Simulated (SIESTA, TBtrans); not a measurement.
## Transport through 9 atomic layers of AlP(001), P-terminated, between Fe(100) leads (relaxed at zero bias, lead layers held)

Aim: how much does the transmission of 9 atomic layers of AlP(001), P-terminated, between Fe(100) leads (relaxed at zero bias, lead layers held) hang on the level of theory, and what does each level cost? The current runs along the third cell vector; the first and last atoms are layers of the leads.

Main program and level: SIESTA 5.4.2 and TBtrans 5.4.2; PBE, numerical atomic orbitals (DZP), PseudoDojo norm-conserving files converted to PSML; other levels are named step by step, in the first sound run; inputs show where later runs differ.

### Step 1. Starting point

The cell holds 43 atoms: 34 Fe, 5 P and 4 Al. Cell: a = 4.002 Å, b = 4.002 Å, c = 36.286 Å, α = 90.0°, β = 90.0°, γ = 90.0°. Regions: left electrode layer, 12 atoms (12 Fe); scattering region, 19 atoms (10 Fe, 5 P and 4 Al); right electrode layer, 12 atoms (12 Fe). The structure's axis is c.

### Step 2. Relaxing the channel

The cell was put together by a script, and a conductance hangs on how the channel binds, so the channel relaxes first, in a cell of fixed length. The input lists the atoms that are held; the electrode layers are among them, since they must match the electrode run.

Contents of RELAX.fdf:

```
SystemLabel RELAX
NumberOfAtoms 43
NumberOfSpecies 3
%block ChemicalSpeciesLabel
  1 26 Fe
  2 15 P
  3 13 Al
%endblock ChemicalSpeciesLabel
LatticeConstant 1.0 Ang
%block LatticeVectors
  4.002224 0.000000 0.000000
  0.000000 4.002224 0.000000
  0.000000 0.000000 36.285825
%endblock LatticeVectors
AtomicCoordinatesFormat Ang
%block AtomicCoordinatesAndAtomicSpecies
  0.000000 0.000000 0.707500 1
  2.001112 2.001112 0.707500 1
  2.001112 0.000000 2.122500 1
  0.000000 2.001112 2.122500 1
  0.000000 0.000000 3.537500 1
  2.001112 2.001112 3.537500 1
  2.001112 0.000000 4.952500 1
  0.000000 2.001112 4.952500 1
  0.000000 0.000000 6.367500 1
  2.001112 2.001112 6.367500 1
  2.001112 0.000000 7.782500 1
  0.000000 2.001112 7.782500 1
  0.000000 0.000000 9.197500 1
  2.001112 2.001112 9.197500 1
  2.001112 0.000000 10.612500 1
  0.000000 2.001112 10.612500 1
  0.000000 0.000000 12.060412 2
  2.001112 0.000000 13.404162 3
  2.001112 2.001112 14.747912 2
  0.000000 2.001112 16.091662 3
  0.000000 0.000000 17.435412 2
  2.001112 0.000000 18.779162 3
  2.001112 2.001112 20.122912 2
  0.000000 2.001112 21.466662 3
  0.000000 0.000000 22.810412 2
  2.001112 0.000000 24.258325 1
  0.000000 2.001112 24.258325 1
  0.000000 0.000000 25.673325 1
  2.001112 2.001112 25.673325 1
  2.001112 0.000000 27.088325 1
  0.000000 2.001112 27.088325 1
  0.000000 0.000000 28.503325 1
  2.001112 2.001112 28.503325 1
  2.001112 0.000000 29.918325 1
  0.000000 2.001112 29.918325 1
  0.000000 0.000000 31.333325 1
  2.001112 2.001112 31.333325 1
  2.001112 0.000000 32.748325 1
  0.000000 2.001112 32.748325 1
  0.000000 0.000000 34.163325 1
  2.001112 2.001112 34.163325 1
  2.001112 0.000000 35.578325 1
  0.000000 2.001112 35.578325 1
%endblock AtomicCoordinatesAndAtomicSpecies
%block DM.InitSpin
  1 2.50
  2 2.50
  3 2.50
  4 2.50
  5 2.50
  6 2.50
  7 2.50
  8 2.50
  9 2.50
  10 2.50
  11 2.50
  12 2.50
  13 2.50
  14 2.50
  15 2.50
  16 2.50
  26 2.50
  27 2.50
  28 2.50
  29 2.50
  30 2.50
  31 2.50
  32 2.50
  33 2.50
  34 2.50
  35 2.50
  36 2.50
  37 2.50
  38 2.50
  39 2.50
  40 2.50
  41 2.50
  42 2.50
  43 2.50
%endblock DM.InitSpin
XC.Functional GGA
XC.Authors PBE
PAO.BasisSize DZP
PAO.EnergyShift 0.01 Ry
PAO.SplitNorm 0.15
Mesh.Cutoff 200 Ry
ElectronicTemperature 1200 K
Spin polarized
MaxSCFIterations 100
SCF.MustConverge false
SCF.DM.Tolerance 0.001
SCF.H.Tolerance 0.01 eV
SCF.Mixer.Method Pulay
SCF.Mixer.Weight 0.1
SCF.Mixer.History 8
WriteMullikenPop 1
%block kgrid.MonkhorstPack
  3 0 0 0.0
  0 3 0 0.0
  0 0 1 0.0
%endblock kgrid.MonkhorstPack
MD.TypeOfRun Broyden
MD.Steps 14
MD.MaxForceTol 0.1 eV/Ang
MD.MaxDispl 0.15 Ang
Geometry.Must.Converge false
WriteForces true
WriteMDXmol true
%block Geometry.Constraints
  atom [1 -- 12]
  atom [32 -- 43]
%endblock Geometry.Constraints
```

On the command line:

```bash
> OMP_NUM_THREADS=1 mpirun -n 4 siesta RELAX.fdf > relax.out
```

What it wrote:

```text
[set-up: chosen lines alone; mixer, timer, moment and ruler lines and repeats of a warning are left out throughout]
                           *  WELCOME TO SIESTA  *
reinit: Reading from file RELAX.fdf
reinit: System Label: RELAX
Semicore shell(s) with  8 electrons included in the valence for Fe
%block PAO.Basis                 # Define Basis set
# WARNING: This information might be incomplete!
Fe                    5                    # Species label, number of l-shells
 n=3   0   1                         # n, l, Nzeta
   2.379
   1.000
 n=4   0   2                         # n, l, Nzeta
   6.575      4.796
   1.000      1.000
 n=3   1   1                         # n, l, Nzeta
   2.635
   1.000
 n=4   1   1                         # n, l, Nzeta
   6.575
   1.000
 n=3   2   2                         # n, l, Nzeta
   4.098      2.575
   1.000      1.000
P                     2                    # Species label, number of l-shells
 n=3   0   2                         # n, l, Nzeta
   4.859      3.414
   1.000      1.000
 n=3   1   2 P   1                   # n, l, Nzeta, Polarization, NzetaPol
   6.081      4.321
   1.000      1.000
Al                    2                    # Species label, number of l-shells
 n=3   0   2                         # n, l, Nzeta
   6.130      4.449
   1.000      1.000
 n=3   1   2 P   1                   # n, l, Nzeta, Polarization, NzetaPol
   7.969      5.883
   1.000      1.000
%endblock PAO.Basis
siesta: System type = bulk
initatomlists: Number of atoms, orbitals, and projectors:     43   763   774
redata: Spin configuration                          = collinear
redata: Mesh Cutoff                                 =   200.0000 Ry
redata: Max. number of SCF Iter                     =      100
Total number of electrons:   581.000000
siesta: k-grid: Number of k-points = 5
  [ 1 -- 12 ]
  [ 32 -- 43 ]
                        Begin Broyden opt. move =      0
Attempting to read DM from file... Failed...
InitMesh: MESH = 36 x 36 x 320 = 414720
InitMesh: Mesh cutoff (required, used) =   200.000   214.945 Ry
[...]
iscf     Eharris(eV)        E_KS(eV)     FreeEng(eV)     dDmax    Ef(eV) dHmax(eV)
   scf:    1  -115809.565986  -116727.060149  -116728.564855  0.790990 -2.321073112.552289
   scf:    2   176678.177957   -21690.628107   -21691.530002  1.005198 -5.528004**********
   scf:    3      809.206446  -100039.583716  -100041.353293  1.117641 -3.627797912.422232
   scf:    4  -116223.924740  -116018.746341  -116020.224389  0.788550 -3.258685149.981382
   scf:    5  -117165.054399  -117059.219080  -117060.414734  0.404323 -3.463679 39.030863
   scf:    6  -116781.266861  -116987.173588  -116988.374533  0.114314 -3.489722 82.017086
   scf:    7  -117006.860624  -117069.148708  -117070.336129  0.238839 -3.664970 33.659506
   scf:    8  -116991.436700  -117068.229569  -117069.388352  0.147203 -4.105783 48.350946
   scf:    9  -117106.849966  -117113.686688  -117114.885486  0.119494 -4.249791 10.937544
   scf:   10  -117101.947137  -117116.963964  -117118.184782  0.061224 -4.237156  9.044725
   scf:   11  -117122.140815  -117122.998389  -117124.211137  0.063757 -4.457762  5.152095
   scf:   12  -117115.994588  -117121.548583  -117122.762811  0.054391 -4.377952  7.953964
[... 158 or more further cycles, with the geometry moves between them ...]
   scf:    1  -117124.492692  -117124.864689  -117125.946674  0.005514 -4.444299  3.352672
   scf:    2    95107.800816   -46416.166782   -46417.551250  0.807411 -4.093030**********
   scf:    3  -117203.585811  -117123.367356  -117124.455042  0.807624 -4.448496  8.874763
   scf:    4  -117124.821728  -117124.901271  -117125.983606  0.014723 -4.442775  1.708767
   scf:    5  -117125.001945  -117125.038151  -117126.121499  0.007053 -4.442870  1.112545
   scf:    6  -117125.048765  -117125.045389  -117126.128869  0.000885 -4.442504  0.856907
   scf:    7  -117125.058562  -117125.054557  -117126.137751  0.000684 -4.442647  0.606167
   scf:    8  -117125.063320  -117125.060525  -117126.143682  0.001033 -4.442347  0.263101
   scf:    9  -117125.062242  -117125.061617  -117126.144788  0.000141 -4.442286  0.135640
   scf:   10  -117125.061734  -117125.061701  -117126.144923  0.000064 -4.442259  0.108930
   scf:   11  -117125.061869  -117125.061896  -117126.145144  0.000089 -4.442207  0.012980
   scf:   12  -117125.061900  -117125.061901  -117126.145150  0.000053 -4.442202  0.003579
SCF Convergence by DM+H criterion
max |DM_out - DM_in|         :     0.0000533394
max |H_out - H_in|      (eV) :     0.0035785362
SCF cycle converged after 12 iterations
[...]
siesta: E_KS(eV) =          -117125.0619
[...]
Max    0.085514    constrained
[...]
[... cut ...]
[...]
outcoor: Relaxed atomic coordinates (Ang):
[...]
siesta: Final energy (eV):
siesta:  Band Struct. =  -20079.643088
siesta:       Kinetic =   53754.003357
siesta:       Hartree =  458680.436637
siesta:         Edftu =       0.000000
siesta:       Eso     =       0.000000
siesta:    Ext. field =       0.000000
siesta:         Exch. =  -15917.425297
siesta:         Corr. =    -938.082148
siesta:     Bulk bias =       0.000000
siesta:   Exch.-corr. =  -16855.507445
siesta:  Ion-electron = -974248.827228
siesta:       Ion-ion =  361544.832778
siesta:       Ekinion =       0.000000
siesta: D3 dispersion =       0.000000
siesta:         Total = -117125.061901
siesta:         Fermi =      -4.442202
[...]
WARNING: BASIS_ENTHALPY and BASIS_HARRIS_ENTHALPY files are deprecated. They will be removed in future releases.
[...]
Job completed
Job completed
```

The job ended after 49 min (4 MPI ranks of Arm Neoverse V2, shared host; peak memory 1.3 GiB).

Step by step:

```csv
step,energy less that of the first step (eV)
1,0.0000
2,-0.1157
4,-0.4627
5,-0.5772
6,-0.5985
8,-0.6197
9,-0.6269
10,-0.6347
12,-0.6461
13,-0.6495
```

The atoms that moved most (Å):

```csv
atom,dx,dy,dz,length
P17,0.000,0.000,-0.289,0.289
P25,0.000,0.000,0.287,0.287
Al24,0.000,0.000,0.101,0.101
Al18,0.000,0.000,-0.100,0.100
Fe27,0.000,0.000,-0.091,0.091
Fe15,0.000,0.000,0.080,0.080
P23,0.000,0.000,0.077,0.077
P19,0.000,0.000,-0.076,0.076
```

This step gave:

* free energy: -117126.1451 eV
* Fermi energy: -4.442 eV
* orbitals: 763
* largest force component on a free atom: 0.08551 eV/Å
* geometry steps: 14

Mulliken moment by element, in μB:

```csv
element,atoms,mean,spread (r.m.s.),least,largest
Fe,34,2.24,0.12,1.79,2.40
P,5,-0.04,0.04,-0.09,0.00
Al,4,-0.03,0.02,-0.05,-0.01
```

The atoms farthest from the mean of their element:

```csv
atom,"x, y, z (Å)",Mulliken moment (μB)
Fe27,"0.00, 2.00, 24.17",1.79
Fe15,"2.00, 0.00, 10.69",1.84
Fe13,"0.00, 0.00, 9.23",2.40
Fe30,"2.00, 0.00, 27.05",2.39
Fe28,"0.00, 0.00, 25.63",2.38
Fe14,"2.00, 2.00, 9.24",2.38
Fe29,"2.00, 2.00, 25.60",2.36
Fe12,"0.00, 2.00, 7.78",2.36
```

The path lists 10 of the run's 14 geometries, picked evenly, with step numbers rebuilt afterwards that can be off by one. From the first geometry to the last the energy changes by -0.651 eV.

### Step 3. Bulk run of the lead

This step: PBE, numerical atomic orbitals (DZP), PseudoDojo norm-conserving files converted to PSML; periodic bulk run (SIESTA 5.4.2).

System of this step: principal layer of the lead. The cell holds 12 atoms: 12 Fe. Cell: a = 4.002 Å, b = 4.002 Å, c = 8.490 Å, α = 90.0°, β = 90.0°, γ = 90.0°. The structure's axis is c.

The half-infinite leads enter through self-energies, which come from the Hamiltonian of one bulk principal layer. This run also gives the lead's Fermi level, to which the junction is matched.

Contents of ELEC.fdf:

```
SystemLabel ELEC
NumberOfAtoms 12
NumberOfSpecies 3
%block ChemicalSpeciesLabel
  1 26 Fe
  2 15 P
  3 13 Al
%endblock ChemicalSpeciesLabel
LatticeConstant 1.0 Ang
%block LatticeVectors
  4.002224 0.000000 0.000000
  0.000000 4.002224 0.000000
  0.000000 0.000000 8.490000
%endblock LatticeVectors
AtomicCoordinatesFormat Ang
%block AtomicCoordinatesAndAtomicSpecies
  0.000000 0.000000 0.707500 1
  2.001112 2.001112 0.707500 1
  2.001112 0.000000 2.122500 1
  0.000000 2.001112 2.122500 1
  0.000000 0.000000 3.537500 1
  2.001112 2.001112 3.537500 1
  2.001112 0.000000 4.952500 1
  0.000000 2.001112 4.952500 1
  0.000000 0.000000 6.367500 1
  2.001112 2.001112 6.367500 1
  2.001112 0.000000 7.782500 1
  0.000000 2.001112 7.782500 1
%endblock AtomicCoordinatesAndAtomicSpecies
%block DM.InitSpin
  1 2.50
  2 2.50
  3 2.50
  4 2.50
  5 2.50
  6 2.50
  7 2.50
  8 2.50
  9 2.50
  10 2.50
  11 2.50
  12 2.50
%endblock DM.InitSpin
XC.Functional GGA
XC.Authors PBE
PAO.BasisSize DZP
PAO.EnergyShift 0.01 Ry
PAO.SplitNorm 0.15
Mesh.Cutoff 300 Ry
ElectronicTemperature 300 K
Spin polarized
MaxSCFIterations 200
SCF.MustConverge true
SCF.DM.Tolerance 0.0001
SCF.H.Tolerance 0.001 eV
SCF.Mixer.Method Pulay
SCF.Mixer.Weight 0.05
SCF.Mixer.History 10
WriteMullikenPop 1
%block kgrid.MonkhorstPack
  6 0 0 0.0
  0 6 0 0.0
  0 0 12 0.0
%endblock kgrid.MonkhorstPack
Diag.ParallelOverK true
TS.HS.Save true
TS.DE.Save true
```

On the command line:

```bash
> OMP_NUM_THREADS=1 mpirun -n 4 siesta ELEC.fdf > periodic.lead.out
```

What it wrote:

```text
[set-up: chosen lines alone; mixer, timer, moment and ruler lines and repeats of a warning are left out throughout]
                           *  WELCOME TO SIESTA  *
reinit: Reading from file ELEC.fdf
reinit: System Label: ELEC
Semicore shell(s) with  8 electrons included in the valence for Fe
%block PAO.Basis                 # Define Basis set
# WARNING: This information might be incomplete!
Fe                    5                    # Species label, number of l-shells
 n=3   0   1                         # n, l, Nzeta
   2.379
   1.000
 n=4   0   2                         # n, l, Nzeta
   6.575      4.796
   1.000      1.000
 n=3   1   1                         # n, l, Nzeta
   2.635
   1.000
 n=4   1   1                         # n, l, Nzeta
   6.575
   1.000
 n=3   2   2                         # n, l, Nzeta
   4.098      2.575
   1.000      1.000
P                     2                    # Species label, number of l-shells
 n=3   0   2                         # n, l, Nzeta
   4.859      3.414
   1.000      1.000
 n=3   1   2 P   1                   # n, l, Nzeta, Polarization, NzetaPol
   6.081      4.321
   1.000      1.000
Al                    2                    # Species label, number of l-shells
 n=3   0   2                         # n, l, Nzeta
   6.130      4.449
   1.000      1.000
 n=3   1   2 P   1                   # n, l, Nzeta, Polarization, NzetaPol
   7.969      5.883
   1.000      1.000
%endblock PAO.Basis
siesta: System type = bulk
initatomlists: Number of atoms, orbitals, and projectors:     12   228   216
redata: Spin configuration                          = collinear
redata: Mesh Cutoff                                 =   300.0000 Ry
redata: Max. number of SCF Iter                     =      200
Total number of electrons:   192.000000
siesta: k-grid: Number of k-points = 240
Attempting to read DM from file... Failed...
InitMesh: MESH = 48 x 48 x 90 = 207360
InitMesh: Mesh cutoff (required, used) =   300.000   310.579 Ry
[...]
iscf     Eharris(eV)        E_KS(eV)     FreeEng(eV)     dDmax    Ef(eV) dHmax(eV)
   scf:    1   -40762.544081   -40880.024378   -40880.044632  0.476483 -2.216763 11.382260
   scf:    2   -40898.019531   -40889.247232   -40889.270209  0.043754 -2.578233  9.795123
   scf:    3   -40921.510044   -40915.604597   -40915.634112  0.238028 -4.828814  0.719027
   scf:    4   -40915.301884   -40915.642905   -40915.673283  0.023553 -4.565821  0.839085
   scf:    5   -40916.151918   -40915.890375   -40915.919462  0.038022 -4.657958  0.258410
   scf:    6   -40915.930461   -40915.914715   -40915.943966  0.004598 -4.704179  0.086423
   scf:    7   -40915.912724   -40915.917021   -40915.946484  0.008987 -4.748558  0.094943
   scf:    8   -40915.920448   -40915.919675   -40915.948928  0.001899 -4.727437  0.006093
   scf:    9   -40915.919744   -40915.919717   -40915.948949  0.000374 -4.728398  0.003354
   scf:   10   -40915.919711   -40915.919714   -40915.948948  0.000023 -4.728473  0.003535
   scf:   11   -40915.919717   -40915.919715   -40915.948949  0.000012 -4.728468  0.003492
   scf:   12   -40915.919753   -40915.919735   -40915.948951  0.000126 -4.727093  0.000810
mix: Pulay -- inversion failed, > SVD [rank/size] 7 / 9
   scf:   13   -40915.919733   -40915.919734   -40915.948951  0.000009 -4.727110  0.000733
SCF Convergence by DM+H criterion
max |DM_out - DM_in|         :     0.0000090428
max |H_out - H_in|      (eV) :     0.0007326963
SCF cycle converged after 13 iterations
[...]
siesta: E_KS(eV) =           -40915.9197
[...]
Max    0.000000    constrained
[...]
siesta: Final energy (eV):
siesta:  Band Struct. =   -6998.887456
siesta:       Kinetic =   18810.430183
siesta:       Hartree =    9997.167216
siesta:         Edftu =       0.000000
siesta:       Eso     =       0.000000
siesta:    Ext. field =       0.000000
siesta:         Exch. =   -5493.551747
siesta:         Corr. =    -315.207046
siesta:     Bulk bias =       0.000000
siesta:   Exch.-corr. =   -5808.758793
siesta:  Ion-electron =  -39971.668689
siesta:       Ion-ion =  -23943.089651
siesta:       Ekinion =       0.000000
siesta: D3 dispersion =       0.000000
siesta:         Total =  -40915.919734
siesta:         Fermi =      -4.727110
[...]
WARNING: BASIS_ENTHALPY and BASIS_HARRIS_ENTHALPY files are deprecated. They will be removed in future releases.
[...]
Mulliken Atomic Populations:
Atom #   charge [q] valence [e]      Sz [e]  Species
     1     0.000000   16.000000    2.223468  Fe
     2     0.000000   16.000000    2.223468  Fe
     3     0.000000   16.000000    2.223468  Fe
     4    -0.000000   16.000000    2.223468  Fe
     5     0.000000   16.000000    2.223468  Fe
     6    -0.000000   16.000000    2.223468  Fe
     7     0.000000   16.000000    2.223468  Fe
     8    -0.000000   16.000000    2.223468  Fe
     9     0.000000   16.000000    2.223468  Fe
    10    -0.000000   16.000000    2.223468  Fe
    11    -0.000000   16.000000    2.223468  Fe
    12    -0.000000   16.000000    2.223468  Fe
-------------------------------------------
 Total    -0.000000               26.681613
[...]
Job completed
Job completed
```

Run time: 81 s. Hardware: 4 MPI ranks; peak memory 0.94 GiB.

This step gave:

```
free energy                                    : -40915.9490 eV
Fermi energy                                   : -4.727 eV
orbitals                                       : 228
largest coupling past the next principal layer : 0 eV
```

Mulliken moment by atom:

```csv
atom,Mulliken moment (μB)
Fe1,2.22
Fe2,2.22
Fe3,2.22
Fe4,2.22
Fe5,2.22
Fe6,2.22
Fe7,2.22
Fe8,2.22
Fe9,2.22
Fe10,2.22
Fe11,2.22
Fe12,2.22
```

SIESTA lists orbital radii in bohr. The longest on the lead's atoms, 6.58 bohr, is 3.48 Å, so two such orbitals overlap up to 6.96 Å; the nearest atoms of layers two apart are 10.11 Å apart. The projectors of the pseudopotentials let the Hamiltonian reach a little farther than the overlap.

A principal layer may touch only the next one. The stored Hamiltonian has no element past the next layer.

(Part 1 of 3 ends here.)

[Logs are printed without paths, hosts, clocks, repeated set-up lines and the standing remarks that a program may print on its own settings, such as how far it seeks lower states.]

[Hosts, paths, dates, database ids (printed as entryN), source tags and the programs' standing remarks are cut or masked in the printed files.]

[The hand estimate by Mott's formula is printed only where it lies within 25 % of the full integral.]
